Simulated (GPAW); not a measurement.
## Mn K-edge XANES of Mn2B (I4/mcm)

Aim: the near-edge shape at the Mn K edge of Mn2B (I4/mcm), and what the core hole does to it.

Method: X-ray absorption from dipole matrix elements to empty bands, plane-wave PAW LDA, in GPAW 26.7.0.

### Step 1. Starting point

It takes space group I4/mcm (No. 140, tetragonal). Conventional cell: a = 5.148 Å, b = 5.148 Å, c = 4.208 Å, α = 90.00°, β = 90.00°, γ = 90.00°. Mn has 4 B at 2.20 Å and 3 Mn at 2.37 to 2.46 Å nearest. Nearest to B lie 2 B at 2.10 Å and 8 Mn at 2.20 Å. Farther neighbours are not listed.

Structure file:

```cif
data_structure
_symmetry_space_group_name_H-M 'I4/mcm'
_symmetry_Int_Tables_number 140
_cell_length_a 5.1480
_cell_length_b 5.1480
_cell_length_c 4.2080
_cell_angle_alpha 90.000
_cell_angle_beta 90.000
_cell_angle_gamma 90.000
_cell_volume 111.52
loop_
_atom_site_label
_atom_site_type_symbol
_atom_site_symmetry_multiplicity
_atom_site_Wyckoff_symbol
_atom_site_fract_x
_atom_site_fract_y
_atom_site_fract_z
_atom_site_occupancy
Mn1 Mn 8 h 0.16300 0.33700 0.50000 1
B1 B 4 a 0.00000 0.00000 0.75000 1
```

### Step 2. Ground state of the crystal

The ground state comes first: it tells whether the system has a gap, which decides how the excited electron is treated.

File scf.py:

```python
import numpy as np
from ase import Atoms
from ase.parallel import parprint, paropen
from gpaw import GPAW, PW, FermiDirac, Mixer, MixerDif, setup_paths
from gpaw.test import gen
setup_paths.insert(0, '.')
gen('Mn', name='nch1s', xcname='LDA', corehole=(1, 0, 0), write_xml=True)
from gpaw.mpi import world
world.barrier()

atoms = Atoms('Mn4B2',
    cell=[[-2.574, 2.574, 2.104],
     [2.574, -2.574, 2.104],
     [2.574, 2.574, -2.104]],
    scaled_positions=[[0.837, 0.663, 0.5],
     [0.337, 0.837, 0.174],
     [0.163, 0.337, 0.5],
     [0.663, 0.163, 0.826],
     [0.75, 0.75, 0],
     [0.25, 0.25, 0]],
    magmoms=[4.0, 4.0, 4.0, 4.0, 0.0, 0.0],
    pbc=True)
atoms.calc = calc = GPAW(legacy_gpaw=True, mode=PW(430, force_complex_dtype=True), xc='LDA', setups={0: 'nch1s'},
    kpts={'size': (8, 8, 8), 'gamma': True}, occupations=FermiDirac(0.05),
    charge=0, mixer=MixerDif(0.05, 8, 50), maxiter=150,
    convergence={'density': 0.0001, 'eigenstates': 1e-6}, txt='scf.txt')
energy = atoms.get_potential_energy() + calc.get_reference_energy()
ef = calc.get_fermi_level()
out = dict(energy=energy, fermi=ef, forces=atoms.get_forces().tolist(), magmoms=atoms.get_magnetic_moments().tolist())
parprint(f'all-electron energy {energy:.4f} eV, Fermi level {ef:.4f} eV')
ev = np.array([[calc.get_eigenvalues(k, s) for k in range(len(calc.get_ibz_k_points()))] for s in range(calc.get_number_of_spins())])
out['homo'], out['lumo'], out['counts'] = ev[ev < ef].max(), ev[ev > ef].min(), sorted(set((ev < ef).sum((0, 2)).tolist()))
out['filled'] = (ev[:, 0] < ef).sum(1).tolist()
import json
with paropen('out.json', 'w') as f:
    json.dump(out, f)
```

Launch:

```bash
OMP_NUM_THREADS=1 mpirun -n 4 gpaw python scf.py
```

Numbers of over 12 decimals in the logs are rounded to 6 here.

What it wrote:

```text
Input parameters:
  convergence: {density: 0.0001,
                eigenstates: 1e-06}
  kpts: {gamma: True,
         size: (8, 8, 8)}
  maxiter: 150
  mixer: {backend: pulay,
          beta: 0.05,
          method: difference,
          nmaxold: 8,
          weight: 50}
  mode: {ecut: 430.0,
         force_complex_dtype: True,
         name: pw}
  occupations: {fixmagmom: False,
                name: fermi-dirac,
                width: 0.05}
  setups: {0: nch1s}

Initialize ...

[... PAW data sets ...]

Reference energy: -127147.116464  # eV

Spin-polarized calculation.
Initial magnetic moment: 16.000000

[... convergence settings ...]
Symmetries present (total): 2
  [... symmetry matrices ...]

512 k-points: 8 x 8 x 8 Monkhorst-Pack grid + [1/16,1/16,1/16]
150 k-points in the irreducible part of the Brillouin zone
       k-points in crystal coordinates                weights
   0:     0.00000000    0.00000000    0.00000000          1/512
   1:     0.00000000    0.00000000    0.12500000          2/512
   2:     0.00000000    0.00000000    0.25000000          2/512
   3:     0.00000000    0.00000000    0.37500000          2/512
   4:     0.00000000    0.00000000    0.50000000          1/512
   5:     0.12500000   -0.12500000   -0.37500000          2/512
   6:     0.12500000   -0.12500000   -0.25000000          2/512
   7:     0.12500000   -0.12500000   -0.12500000          2/512
   8:     0.12500000   -0.12500000    0.00000000          2/512
   9:     0.12500000   -0.12500000    0.12500000          2/512
          ...
 149:     0.50000000    0.50000000    0.50000000          1/512

Wave functions: Plane wave expansion
  Cutoff energy: 430.000 eV
  Number of coefficients (min, max): 1115, 1151
  Pulay-stress correction: 0.000000 eV/Ang^3 (de/decut=0.000000)
  Using FFTW library
  Wavefunction extrapolation:
    Improved wavefunction reuse through dual PAW basis

Occupation numbers: Fermi-Dirac:
  width: 0.0500  # eV

Eigensolver
   Davidson(niter=2)

Densities:
  Coarse grid: 21*21*21 grid
  Fine grid: 42*42*42 grid
  Total Charge: 0.000000

Density mixing:
  Method: difference
  Backend: pulay
  Linear mixing parameter: 0.05
  old densities: 8
  Width of damping distribution: 1.1
  Damping of long wavelength oscillations: 50

[... Hamiltonian set-up ...]
Number of atoms: 6
Number of atomic orbitals: 60
Number of bands in calculation: 54
Number of valence electrons: 66
Bands to converge: occupied

... initialized

Initializing position-dependent things.

Density initialized from atomic densities
Creating initial wave functions:
  54 bands from LCAO basis set

        B  Mn

        B  Mnn
            Mn

Atomic positions and initial magnetic moments

Positions:
   0 Mn     0.839124    1.734876    2.104000    ( 0.0000,  0.0000,  4.0000)
   1 Mn     1.734876   -0.839124    2.104000    ( 0.0000,  0.0000,  4.0000)
   2 Mn     1.734876    0.839124    0.000000    ( 0.0000,  0.0000,  4.0000)
   3 Mn     0.839124    3.413124    0.000000    ( 0.0000,  0.0000,  4.0000)
   4 B      0.000000    0.000000    3.156000    ( 0.0000,  0.0000,  0.0000)
   5 B      0.000000    0.000000    1.052000    ( 0.0000,  0.0000,  0.0000)

Unit cell:
           periodic     x           y           z      points  spacing
  1. axis:    yes   -2.574000    2.574000    2.104000    21     0.1551
  2. axis:    yes    2.574000   -2.574000    2.104000    21     0.1551
  3. axis:    yes    2.574000    2.574000   -2.104000    21     0.1733

  Lengths:   4.204494   4.204494   4.204494
  Angles:  104.502197 104.502197 119.944821

Effective grid spacing dv^(1/3) = 0.1819

iter:   1   -58.008321                   +16.0305
iter:   2   -59.954503   -0.86  -1.51    +11.0334
iter:   3   -60.773782   -1.81  -1.54    +5.8745
iter:   4   -60.560780   -2.32  -1.60    +4.1569
iter:   5   -60.568904   -2.68  -1.76    +2.7607
iter:   6   -60.712226   -3.08  -1.92    +1.5214
iter:   7   -60.757268   -3.06  -2.27    +0.2853
iter:   8   -60.756368   -4.62  -2.90    +0.2711
iter:   9   -60.755699c  -4.94  -3.01    +0.2274
iter:  10   -60.755448c  -5.30  -3.13    +0.2087
iter:  11   -60.756234c  -4.89  -3.79    +0.0049
iter:  12   -60.756189c  -6.24c -3.99    -0.0105
iter:  13   -60.756186c  -7.50c -4.36c   -0.0073

Converged after 13 iterations.

Dipole moment: (0.000001, -0.000001, -0.000004) |e|*Ang

Total magnetic moment: (0.000000, 0.000000, -0.007294)
Local magnetic moments:
   0 Mn ( 0.000000,  0.000000, -0.001852)
   1 Mn ( 0.000000,  0.000000, -0.001856)
   2 Mn ( 0.000000,  0.000000, -0.001854)
   3 Mn ( 0.000000,  0.000000, -0.001856)
   4 B  ( 0.000000,  0.000000,  0.000022)
   5 B  ( 0.000000,  0.000000,  0.000022)

Energy contributions relative to reference atoms: (reference = -127147.116464)

Kinetic:        -17.738745
Potential:      +11.960284
External:        +0.000000
XC:             -55.758787
Entropy (-ST):   -0.050086
Local:           +0.806105
SIC:             +0.000000
--------------------------
Free energy:    -60.781229
Extrapolated:   -60.756186

Spin contamination: 0.000330 electrons
Showing only first 2 kpts
                      Up                     Down
 Kpt  Band  Eigenvalues  Occupancy  Eigenvalues  Occupancy
  0    31     10.00534    0.99999     10.00331    0.99999
  0    32     10.00537    0.99999     10.00333    0.99999
  0    33     10.58483    0.39545     10.58236    0.40731
  0    34     10.97615    0.00026     10.97450    0.00027

  1    31      9.82566    1.00000      9.82368    1.00000
  1    32      9.93153    1.00000      9.92950    1.00000
  1    33     10.73317    0.03257     10.73068    0.03418
  1    34     10.96364    0.00034     10.96199    0.00035

Fermi level: 10.56361

No gap
No difference between direct/indirect transitions

Forces in eV/Ang:
  0 Mn   -0.19162    0.19162    0.00000
  1 Mn    0.19170    0.19170    0.00000
  2 Mn    0.19160   -0.19160    0.00000
  3 Mn   -0.19171   -0.19170    0.00000
  4 B     0.00000   -0.00000    0.00001
  5 B     0.00000   -0.00000   -0.00001
Scalar-relativistic atomic LDA calculation for Mn (Manganese, Z=25)
Core hole in 1s state (1s occupation: 2.0)
600 radial gridpoints.
|------------------------------------------------|
|------------------------------------------------|
[... the atom generator's iteration count ...]

Energy contributions:
-------------------------
Kinetic:    +1167.899392
XC:           -49.721188
Potential:  -2274.145488
-------------------------
Total:      -1155.967283

state      eigenvalue         ekin         rmax
-----------------------------------------------
1s^2.0 :  -235.654231   306.862693        0.040
2s^2.0 :   -27.269400    55.338432        0.233
2p^6.0 :   -23.144030    54.021996        0.188
3s^2.0 :    -3.137901    11.952102        0.736
3p^6.0 :    -2.002579    10.379009        0.751
3d^5.0 :    -0.257567     6.192382        0.757
4s^2.0 :    -0.194105     1.112499        2.490
4p^0.0 :    -0.054042     0.531337        3.391
-----------------------------------------------
(units: Bohr and Hartree)

Generating PAW setup
Kinetic energy of the core from tauc = 1056.042781882896
Cutoffs:
rc(s)=2.410
rc(p)=2.420
rc(d)=2.150
rc(vbar)=2.350
rc(comp)=2.290
rc(nct)=2.420

Kinetic energy of the core states: 1048.534225
Charge: 0.0
Core electrons: 10.0
Valence electrons: 15.0
Pseudo-core charge: 0.000000
Shape function alpha=1.907
Pseudo-electron charge 4.612870
state    eigenvalue         norm
--------------------------------
3s(2) :    -3.137901     0.111894
4s(2) :    -0.194105     1.047649
3p(6) :    -2.002579     0.093479
4p(0) :    -0.054042     0.998675
3d(5) :    -0.257567     0.346582
*d    :     0.742433
--------------------------------

Diagonalizing with gridspacing h=0.050

state   all-electron     PAW
-------------------------------
3s:      -3.137901    -3.138225
3p:      -2.002579    -2.003494
3d:      -0.257567    -0.258868
*f:                    0.069536
-------------------------------
all-electron energy -127207.8727 eV, Fermi level 10.5636 eV
```

Run time: 100 s. Hardware: 4 MPI ranks of Intel Xeon Platinum 8488C (Sapphire Rapids), shared host; peak memory 0.37 GiB; 6.6 min of CPU time.

The mesh shows no gap, so the system is treated as a metal and the core electron is put at the Fermi level (neutral cell).

### Step 3. Spectrum without a core hole, Mn atom 1

Without a hole the spectrum is the empty density of states of the right symmetry on the absorber, weighted by matrix elements. It needs only the small cell and serves as the baseline. The data set with a hole of occupation 0 only carries the core orbital.

The absorber has 4 B at 2.20 Å, 3 Mn at 2.37 to 2.46 Å and 8 Mn at 2.69 to 2.73 Å (15-fold, site symmetry m2m).

File xas.py:

```python
import numpy as np
from ase import Atoms
from ase.parallel import parprint, paropen
from gpaw import GPAW, PW, FermiDirac, Mixer, MixerDif, setup_paths
from gpaw.test import gen
setup_paths.insert(0, '.')
gen('Mn', name='nch1s', xcname='LDA', corehole=(1, 0, 0), write_xml=True)
from gpaw.mpi import world
world.barrier()

atoms = Atoms('Mn4B2',
    cell=[[-2.574, 2.574, 2.104],
     [2.574, -2.574, 2.104],
     [2.574, 2.574, -2.104]],
    scaled_positions=[[0.837, 0.663, 0.5],
     [0.337, 0.837, 0.174],
     [0.163, 0.337, 0.5],
     [0.663, 0.163, 0.826],
     [0.75, 0.75, 0],
     [0.25, 0.25, 0]],
    magmoms=[4.0, 4.0, 4.0, 4.0, 0.0, 0.0],
    pbc=True)
atoms.calc = calc = GPAW(legacy_gpaw=True, mode=PW(430, force_complex_dtype=True), xc='LDA', setups={0: 'nch1s'},
    kpts={'size': (10, 10, 10), 'gamma': True}, occupations=FermiDirac(0.1),
    charge=0, mixer=MixerDif(0.05, 8, 50), maxiter=150,
    convergence={'density': 0.0001, 'eigenstates': 1e-6}, txt='scf.txt')
energy = atoms.get_potential_energy() + calc.get_reference_energy()
ef = calc.get_fermi_level()
out = dict(energy=energy, fermi=ef, forces=atoms.get_forces().tolist(), magmoms=atoms.get_magnetic_moments().tolist())
parprint(f'all-electron energy {energy:.4f} eV, Fermi level {ef:.4f} eV')
ev = np.array([[calc.get_eigenvalues(k, s) for k in range(len(calc.get_ibz_k_points()))] for s in range(calc.get_number_of_spins())])
out['homo'], out['lumo'], out['counts'] = ev[ev < ef].max(), ev[ev > ef].min(), sorted(set((ev < ef).sum((0, 2)).tolist()))
out['filled'] = (ev[:, 0] < ef).sum(1).tolist()

from ase.units import Ha
from gpaw.xas import dipole_matrix_elements
nb = int(calc.get_number_of_electrons() / 2) + 56
top = nb
nscf = calc.fixed_density(kpts={'size': (5, 5, 5), 'gamma': True},
    convergence={'eigenstates': 1.0}, txt='nscf.txt')
nscf.diagonalize_full_hamiltonian(nbands=nb)
cell = atoms.cell.array
ops = [cell.T @ U.T @ np.linalg.inv(cell.T) for U in nscf.wfs.kd.symmetry.op_scc]
E = np.arange(-25, 34, 0.1)
fwhm = np.interp(E, [4, 25], [1.16, 3.5])
Y, X, zero, highest = 0, 0, 1e9, 1e9
for spin in range(nscf.get_number_of_spins()):
    wfs = nscf.wfs
    mine = wfs.bd.get_slice()  # this rank's bands
    A = dipole_matrix_elements(wfs.setups[0])
    eps = np.zeros((wfs.kd.nibzkpts, nb))
    d = np.zeros((3, A.shape[1], wfs.kd.nibzkpts, nb), complex)
    for kpt in wfs.kpt_u:
        if kpt.s == spin and 0 in kpt.P_ani:
            eps[kpt.k, mine] = kpt.eps_n * Ha
            d[:, :, kpt.k, mine] = (kpt.weight * wfs.nspins / 2) ** 0.5 * np.inner(A, kpt.P_ani[0])
    world.sum(eps)
    world.sum(d)
    T = np.einsum('amkn,bmkn->abkn', d, d.conj()).real
    T = sum(np.einsum('ai,ijkn,bj->abkn', R, T, R) for R in ops) / len(ops)
    empty = eps > ef
    zero, highest = min(zero, eps[empty].min()), min(highest, eps[:, top - 1].min())
    lines = [(eps, T, empty)] if spin == 0 else lines + [(eps, T, empty)]
for eps, T, empty in lines:
    f = np.einsum('aakn->akn', T).reshape(3, -1)
    x = eps.ravel() - zero
    w = np.interp(x, E, fwhm) / 2.35482
    g = np.exp(-0.5 * ((E[:, None] - x) / w) ** 2) / (w * (2 * np.pi) ** 0.5)
    Y = Y + (f * empty.ravel()) @ g.T
    X = X + (f * ~empty.ravel()) @ g.T
out.update(E=E.round(2).tolist(), xas=Y.tolist(), xes=X.tolist(), zero=zero, valid=highest - zero, nk=len(eps), nb=nb)
for i in range(0, len(E), 10):
    parprint(f'{E[i]:7.2f}', *(f'{v:10.3e}' for v in Y[:, i]))
import json
with paropen('out.json', 'w') as f:
    json.dump(out, f)
```

Launch:

```bash
OMP_NUM_THREADS=1 mpirun -n 4 gpaw python xas.py
```

What it wrote:

```text
Input parameters:
  convergence: {density: 0.0001,
                eigenstates: 1e-06}
  kpts: {gamma: True,
         size: (10, 10, 10)}
  maxiter: 150
  mixer: {backend: pulay,
          beta: 0.05,
          method: difference,
          nmaxold: 8,
          weight: 50}
  mode: {ecut: 430.0,
         force_complex_dtype: True,
         name: pw}
  occupations: {fixmagmom: False,
                name: fermi-dirac,
[...]
3s:      -3.137901    -3.138225
3p:      -2.002579    -2.003494
3d:      -0.257567    -0.258868
*f:                    0.069536
-------------------------------
all-electron energy -127207.8707 eV, Fermi level 10.5573 eV
 -25.00 2.485e-254 2.485e-254 9.289e-255
 -24.00 1.451e-244 1.451e-244 5.486e-245
 -23.00 5.413e-235 5.413e-235 2.075e-235
 -22.00 1.290e-225 1.290e-225 5.028e-226
[...]
32.00  5.589e-07  5.589e-07  4.640e-07
  33.00  5.241e-07  5.241e-07  4.516e-07
[key lines of the parts left out:]
Converged after 12 iterations.
Dipole moment: (-0.000002, 0.000002, 0.000005) |e|*Ang
Free energy:    -60.859784
Fermi level: 10.55726
```

Run time: 3.9 min. Hardware: 4 MPI ranks; peak memory 0.66 GiB; 16 min of CPU time.

The Mn K spectrum, Mn atom 1, no core hole (energy from the lowest empty level; intensity scaled to a mean of 1 over the first 20 eV; polarised curves are means over the symmetry-equivalent atoms):

| E (eV) | isotropic | ε ⊥ c | ε ∥ c |
| --- | --- | --- | --- |
| -2.0 | 0.00 | 0.00 | 0.00 |
| -1.5 | 0.00 | 0.00 | 0.00 |
| -1.0 | 0.00 | 0.01 | 0.00 |
| -0.5 | 0.04 | 0.04 | 0.03 |
| 0.0 | 0.15 | 0.16 | 0.12 |
| 0.5 | 0.29 | 0.31 | 0.23 |
| 1.0 | 0.39 | 0.41 | 0.33 |
| 1.5 | 0.45 | 0.47 | 0.42 |
| 2.0 | 0.49 | 0.50 | 0.47 |
| 2.5 | 0.49 | 0.50 | 0.46 |
| 3.0 | 0.43 | 0.44 | 0.42 |
| 3.5 | 0.42 | 0.39 | 0.47 |
| 4.0 | 0.45 | 0.39 | 0.55 |
| 4.5 | 0.40 | 0.37 | 0.46 |
| 5.0 | 0.39 | 0.41 | 0.34 |
| 5.5 | 0.52 | 0.61 | 0.33 |
| 6.0 | 0.59 | 0.72 | 0.32 |
| 6.5 | 0.53 | 0.65 | 0.30 |
| 7.0 | 0.46 | 0.54 | 0.30 |
| 7.5 | 0.43 | 0.50 | 0.30 |
| 8.0 | 0.45 | 0.52 | 0.30 |
| 8.5 | 0.47 | 0.54 | 0.32 |
| 9.0 | 0.50 | 0.54 | 0.42 |
| 9.5 | 0.61 | 0.60 | 0.63 |
| 10.0 | 0.81 | 0.75 | 0.92 |
| 10.5 | 1.02 | 0.94 | 1.18 |
| 11.0 | 1.18 | 1.11 | 1.32 |
| 11.5 | 1.27 | 1.21 | 1.39 |
| 12.0 | 1.30 | 1.23 | 1.45 |
| 12.5 | 1.32 | 1.20 | 1.55 |
| 13.0 | 1.36 | 1.20 | 1.70 |
| 13.5 | 1.44 | 1.24 | 1.85 |
| 14.0 | 1.56 | 1.34 | 1.99 |
| 14.5 | 1.67 | 1.46 | 2.10 |
| 15.0 | 1.77 | 1.60 | 2.12 |
| 15.5 | 1.82 | 1.72 | 2.03 |
| 16.0 | 1.81 | 1.80 | 1.84 |
| 16.5 | 1.76 | 1.83 | 1.62 |
| 17.0 | 1.70 | 1.83 | 1.43 |
| 17.5 | 1.66 | 1.82 | 1.35 |
| 18.0 | 1.66 | 1.82 | 1.36 |
| 18.5 | 1.69 | 1.83 | 1.42 |
| 19.0 | 1.73 | 1.84 | 1.49 |
| 19.5 | 1.75 | 1.86 | 1.54 |
| 20.0 | 1.75 | 1.85 | 1.55 |
| 20.5 | 1.70 | 1.79 | 1.53 |
| 21.0 | 1.62 | 1.69 | 1.47 |
| 21.5 | 1.49 | 1.53 | 1.40 |
| 22.0 | 1.35 | 1.36 | 1.32 |
| 22.5 | 1.21 | 1.20 | 1.23 |
| 23.0 | 1.09 | 1.06 | 1.15 |
| 23.5 | 1.01 | 0.97 | 1.09 |
| 24.0 | 0.96 | 0.92 | 1.04 |
| 24.5 | 0.94 | 0.91 | 1.00 |
| 25.0 | 0.94 | 0.93 | 0.97 |
| 25.5 | 0.95 | 0.96 | 0.94 |
| 26.0 | 0.96 | 0.99 | 0.91 |
| 26.5 | 0.98 | 1.02 | 0.88 |
| 27.0 | 0.98 | 1.05 | 0.86 |
| 27.5 | 0.99 | 1.06 | 0.85 |
| 28.0 | 1.00 | 1.06 | 0.86 |
| 28.5 | 1.00 | 1.06 | 0.89 |
| 29.0 | 1.02 | 1.06 | 0.94 |
| 29.5 | 1.04 | 1.07 | 0.99 |
| 30.0 | 1.07 | 1.09 | 1.02 |
| 30.5 | 1.08 | 1.11 | 1.03 |
| 31.0 | 1.09 | 1.13 | 1.01 |
| 31.5 | 1.08 | 1.14 | 0.97 |
| 32.0 | 1.06 | 1.13 | 0.93 |

Main maxima below 30 eV (height): 2.2 eV (0.50), 6.0 eV (0.59), 15.7 eV (1.83) and 19.7 eV (1.75). A K edge sees empty p states. The weak features of the first eV are p character mixed into the empty d bands; the main 4p edge lies above them.

The same matrix elements for filled bands give the Mn K emission of Mn atom 1 (ground-state approximation; energy from the lowest empty level, largest value 1):

| E (eV) | emission |
| --- | --- |
| -24.00 | 0.00 |
| -23.25 | 0.00 |
| -22.50 | 0.00 |
| -21.75 | 0.00 |
| -21.00 | 0.00 |
| -20.25 | 0.00 |
| -19.50 | 0.00 |
| -18.75 | 0.00 |
| -18.00 | 0.00 |
| -17.25 | 0.00 |
| -16.50 | 0.00 |
| -15.75 | 0.00 |
| -15.00 | 0.00 |
| -14.25 | 0.00 |
| -13.50 | 0.00 |
| -12.75 | 0.00 |
| -12.00 | 0.00 |
| -11.25 | 0.04 |
| -10.50 | 0.12 |
| -9.75 | 0.18 |
| -9.00 | 0.15 |
| -8.25 | 0.10 |
| -7.50 | 0.10 |
| -6.75 | 0.13 |
| -6.00 | 0.22 |
| -5.25 | 0.29 |
| -4.50 | 0.35 |
| -3.75 | 0.58 |
| -3.00 | 0.98 |
| -2.25 | 0.75 |
| -1.50 | 0.39 |
| -0.75 | 0.24 |
| 0.00 | 0.08 |
| 0.75 | 0.01 |
| 1.50 | 0.00 |
| 2.25 | 0.00 |
| 3.00 | 0.00 |

Emission maxima: -9.6 eV (0.18) and -2.8 eV (1.00).

(Part 1 of 3 ends here.)

[Banner, clock and machine lines of the logs are left out without a mark of their own.]

[Logs are printed without paths, hosts, clocks, repeated set-up lines and the standing remarks that a program may print on its own settings, such as how far it seeks lower states.]

[Hosts, paths, dates, database ids (printed as entryN), source tags and the programs' standing remarks are cut or masked in the printed files.]

[Lists of maxima count a maximum above −3 eV only where it reaches 4 % of the highest in the window and stands out from its surroundings by 2 % of it (1.5 % where it reaches 55 %); shoulders and weaker maxima are passed over, and of the rest the first, up to two pre-edge ones and the few strongest are named.]
